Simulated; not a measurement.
# Simulated STM of Nb(100)-p(2x2)-C, top site, part 3 of 3

What would an STM show on Nb(100)-p(2x2)-C, top site at several biases?

Plane-wave DFT, LDA, built-in PAW (the session's first sound run).

So far, work function, upper face (eV): step 2 (relaxation) 5.18.

## 3. Images and spectra (continued)

Level of this step: plane-wave DFT, LDA, built-in PAW; Tersoff-Hamann images.

Band density in the ca plane at fractional y = 0.000, with atoms of Nb and C within 0.2 Å of it.

Ten steps, logarithmic in the rise over the least value, from '0' (0.00 × 1e-1 Å⁻³) to '9' (9.94 × 1e-1 Å⁻³), each cell a mean:
```
78877654567775445678877899863200000000000000
67776555567676444577777788653100000000000000
55665544555555444555555565432100000000000000
44555444554444444555444443321000000000000000
34455444454444444555443322110000000000000000
45555544555455545555543221100000000000000000
66666555566665555666654311000000000000000000
78877654567776556677875321000000000000000000
78877654467775456778876421000000000000000000
78877654467775556678875321000000000000000000
67776555567676555677765321000000000000000000
55665555555555555566553211000000000000000000
44555444454444444555443221100000000000000000
34455444454444444555444333210000000000000000
45555544555454444555555554421000000000000000
66666555566665444566666677642100000000000000
78777554567776444678777889753100000000000000
78877654467775345688877899864200000000000000
```
Columns run along c (16.0 Å, from fractional 0.30 to 0.91 of the cell), rows up along a (6.6 Å). Atoms in or near the plane, at fractional coordinates: Nb at (0.33, 0.00), Nb at (0.33, 0.50), Nb at (0.45, 0.00), Nb at (0.45, 0.50), Nb at (0.57, 0.00), Nb at (0.57, 0.50), C at (0.64, 0.00).

By hand: a state at energy E under a flat barrier decays with κ = 0.512 √(barrier in eV) Å⁻¹. For the window at +0.3 V the mean barrier is 5.19 − (+0.15) = 5.04 eV, so κ = 1.15 Å⁻¹ for states at the zone centre; the fit gives 1.30 Å⁻¹. It is larger, as for states with momentum along the surface, which decay faster.

Over the biases and setpoints the corrugation runs from 0.50 to 1.7 Å.

## 4. Varying the input

A run with a changed input: it repeats the earlier run that gave the images with kpoints.mp_grid.grid from [10, 10, 1] to [3, 3, 1]; its output block differs too.

input.yaml reads:

```yaml
crystal:
  lattice:
    - [6.6, 0.0, 0.0]
    - [0.0, 6.6, 0.0]
    - [0.0, 0.0, 26.0475293665]
  atoms:
    - { symbol: Nb, position: [0.0, 0.0, 0.3263265349] }
    - { symbol: Nb, position: [0.0, 0.5, 0.3263265349] }
    - { symbol: Nb, position: [0.5, 0.0, 0.3263265349] }
    - { symbol: Nb, position: [0.5, 0.5, 0.3263265349] }
    - { symbol: Nb, position: [0.25, 0.25, 0.389672274] }
    - { symbol: Nb, position: [0.25, 0.75, 0.389672274] }
    - { symbol: Nb, position: [0.75, 0.25, 0.389672274] }
    - { symbol: Nb, position: [0.75, 0.75, 0.389672274] }
    - { symbol: Nb, position: [0.0, 0.0, 0.4503270678] }
    - { symbol: Nb, position: [0.0, 0.5, 0.4501868149] }
    - { symbol: Nb, position: [0.5, 0.0, 0.4501868149] }
    - { symbol: Nb, position: [0.5, 0.5, 0.4492883322] }
    - { symbol: Nb, position: [0.2541248182, 0.2541248182, 0.5126989208] }
    - { symbol: Nb, position: [0.2541248182, 0.7458751818, 0.5126989208] }
    - { symbol: Nb, position: [0.7458751818, 0.2541248182, 0.5126989208] }
    - { symbol: Nb, position: [0.7458751818, 0.7458751818, 0.5126989208] }
    - { symbol: Nb, position: [0.0, 0.0, 0.5719739202] }
    - { symbol: Nb, position: [0.0, 0.5, 0.56886083] }
    - { symbol: Nb, position: [0.5, 0.0, 0.56886083] }
    - { symbol: Nb, position: [0.5, 0.5, 0.5637051091] }
    - { symbol: C, position: [0.0, 0.0, 0.6410777593] }
kpoints:
  mp_grid: { grid: [3, 3, 1] }
hamiltonian:
  xc: lda
scf:
  occupations: { method: fermi_dirac, width: 0.05 }
  convergence: { dr2_threshold: 1.0e-09 }
  n_extra_bands: 39
efield:
  axis: 3
  dipole_correction: true
  ramp_position: 0.97
  ramp_width: 0.06
output:
  band_densities: [{ e_range: [-1.0, 0] }, { e_range: [0, 1.0] }]
  write_potential: true
  write_density: true
  volumetric_format: npy
```

On the command line:

```console
$ dft run input.yaml --threads 4 --pin off --max-ram 6144MiB --backend cpu --events-out ev --progress --plain --runs-dir out
```

Numbers of over 12 decimals in the logs are rounded to 6 here.

The log of the run:

```text
[...]
Crystal: 21 atoms, lattice volume = 1134.630 Å³
Basis set: ecut = 420 eV, 22071 PW (Γ)
Bands: 171, of which v1, the nominal top of the filled ones, is band 132 counted from 1 (131 counted from 0)
Symmetry: 8 space group operations
[...]
k-points: 3 of 9
[...]
SCF iter   1: F=—  HF=-89075.659589 eV  |F-HF|=—  |Δ(HF+E_count)|=         —  Δρ=9.44e-3  dr2=1.28e1  ethr=1.77e-3  p=-0.390 e·Å  D=-6.22e-2 V/Å  ΔV_dip=1.62 eV  dr2_dipole=2.15e0  V_vac-E_F(+/−)=5.88/4.26 eV  ⟨swp⟩=10.7  Hψ=2533  notcnv=0  defer=27
[...]
SCF iter  12: F=-89075.258067 eV  HF=-89075.258067 eV  |F-HF|=8.29e-10  |Δ(HF+E_count)|=  4.37e-11  Δρ=7.95e-8  dr2=4.40e-10  ethr=1.00e-12  p=-0.301 e·Å  D=-4.80e-2 V/Å  ΔV_dip=1.25 eV  dr2_dipole=8.18e-11  V_vac-E_F(+/−)=5.20/3.95 eV  ⟨swp⟩=17.7  Hψ=2308  notcnv=0
SCF 1 converged in 12 iterations: F = -89075.258067 eV  dr2 = 4.40e-10
[...]
SCF converged after 12 iterations
Free energy (F): -89075.258067 eV
[...]
Internal energy: -89075.038045 eV  (E = F + TS)
E sigma→0 (E₀):  -89075.148056 eV
Entropy (-TS):   -0.220022 eV (-10.477 meV/atom)
Fermi energy:    2.654683 eV
Dipole field:    D = -0.047983 V/Å  (p = -0.300872 e·Å, saw-weighted, corrected)
Work function:   Φ+ = 5.2005 eV   Φ− = 3.9507 eV
[...]
--- Band table (eV) ---
  k-point 0: bands = [... 128 lower, 2.7445, 2.7698, 2.8288, 2.8288, 2.9258, 2.9258, 3.0507, 3.0507, ... 35 higher]
  k-point 1: bands = [... 128 lower, 2.5226, 2.5462, 2.5897, 2.6483, 2.7578, 2.7957, 2.8894, 3.0313, ... 35 higher]
  k-point 2: bands = [... 128 lower, 2.0908, 2.1398, 2.1437, 2.3128, 2.5691, 2.6194, 2.7396, 2.8300, ... 35 higher]
--- Band densities, each state counted as filled ---
  window                                       electrons  max residual (eV)  cut levels
  e_range: [-1, 0]                             28.888889             1.7e-6           0
  e_range: [0, 1]                              23.777778             2.0e-4           0
```

Elapsed: 25 s, on 4 threads of Arm Neoverse V2, shared host; peak memory 2.5 GiB.

```csv
quantity,this run,earlier run,difference
"work function, upper face (eV)",5.201,5.185,0.015
"work function, lower face (eV)",3.951,3.976,-0.025
dipole along the normal (e·Å),-0.3009,-0.2912,-0.0097
decay constant at -1 V (Å⁻¹),1.332,1.329,0.0030
"corrugation at -1 V, setpoint from 2.5 Å (Å)",1.541,1.562,-0.021
decay constant at +1 V (Å⁻¹),1.239,1.233,0.0062
"corrugation at +1 V, setpoint from 2.5 Å (Å)",1.655,1.679,-0.024
```

What moves beyond 0.01 in its unit (for the dipole 0.5 % and 5e-5 e·Å, for corrugations under 0.1 Å a tenth of their size): dipole along the normal (-0.00967 e·Å), work function, lower face (-0.0251 eV), corrugation at +1 V, setpoint from 2.5 Å (-0.0243 Å), corrugation at -1 V, setpoint from 2.5 Å (-0.0209 Å) and work function, upper face (+0.0151 eV).

The change shows in the results, which are not taken further.

## 5. A changed input

An input spoilt on purpose, to show how the run answers: it repeats the earlier run that gave the images with scf.occupations from method: fermi_dirac, width: 0.05 removed, and scf.max_iter set to 80; its output block differs too.

input.yaml: that of step 4 with these lines changed.

```diff
@@ -28,3 +28,3 @@
 kpoints:
-  mp_grid: { grid: [3, 3, 1] }
+  mp_grid: { grid: [10, 10, 1] }
 hamiltonian:
@@ -32,5 +32,5 @@
 scf:
-  occupations: { method: fermi_dirac, width: 0.05 }
   convergence: { dr2_threshold: 1.0e-09 }
   n_extra_bands: 39
+  max_iter: 80
 efield:
```

The log of the run:

```text
Error: YAML parse error: `scf.occupations.method` is required: fixed only where the cell keeps a band gap throughout the run, explicit beside scf.occupations.values (under evaluate: without them), else a smearing such as fermi_dirac (scf.occupations.width is optional; its entry in the input reference gives the default)
```

The job ended after 0.02 s (4 threads; peak memory 0.022 GiB).

The input was rejected at the start.

The program's message: “Error: YAML parse error: `scf.occupations.method` is required: fixed only where the cell keeps a band gap throughout the run, explicit beside scf.occupations.values (under evaluate: without them), els …”

The fault put into the input: no occupation method.

## 6. Summary of results

```yaml
work_function: 5.19 eV
filled_states_sample_bias_minus_0p3_v_setpoint_the_mean_density_at_2p5_a: corrugation 1.2 Å, highest over C
filled_states_sample_bias_minus_0p3_v_setpoint_the_mean_density_at_4_a: corrugation 1.0 Å, highest over C
filled_states_sample_bias_minus_1_v_setpoint_the_mean_density_at_2p5_a: corrugation 1.6 Å, highest over C
filled_states_sample_bias_minus_1_v_setpoint_the_mean_density_at_4_a: corrugation 1.3 Å, highest over C
filled_states_sample_bias_minus_2_v_setpoint_the_mean_density_at_2p5_a: corrugation 1.5 Å, highest over C
filled_states_sample_bias_minus_2_v_setpoint_the_mean_density_at_4_a: corrugation 1.2 Å, highest over C
empty_states_sample_bias_plus_0p3_v_setpoint_the_mean_density_at_4_a: corrugation 1.7 Å, highest over C
empty_states_sample_bias_plus_1_v_setpoint_the_mean_density_at_2p5_a: corrugation 1.7 Å, highest over C
empty_states_sample_bias_plus_1_v_setpoint_the_mean_density_at_4_a: corrugation 1.3 Å, highest over C
empty_states_sample_bias_plus_2_v_setpoint_the_mean_density_at_2p5_a: corrugation 0.88 Å, highest over C
empty_states_sample_bias_plus_2_v_setpoint_the_mean_density_at_4_a: corrugation 0.50 Å, highest over C
```

In words: The bright spots lie over C in the filled states and over C in the empty states, with corrugations from 0.50 to 1.7 Å. Between 3 and 5 Å the density falls as exp(−2κz) with κ from 1.10 to 1.35 Å⁻¹, so the current drops by a factor of 9.0 to 15 per ångström. The Tersoff-Hamann model takes an s-wave tip and leaves out forces between tip and sample. Images nearer than 3 Å are at the edge of what it can describe. The in-plane cell was held at the value typed in, not relaxed. Spin-orbit coupling is left out.

[Logs are printed without paths, hosts, clocks, repeated set-up lines and the standing remarks that a program may print on its own settings, such as how far it seeks lower states.]

[Hosts, paths, dates, database ids (printed as entryN), source tags and the programs' standing remarks are cut or masked in the printed files.]
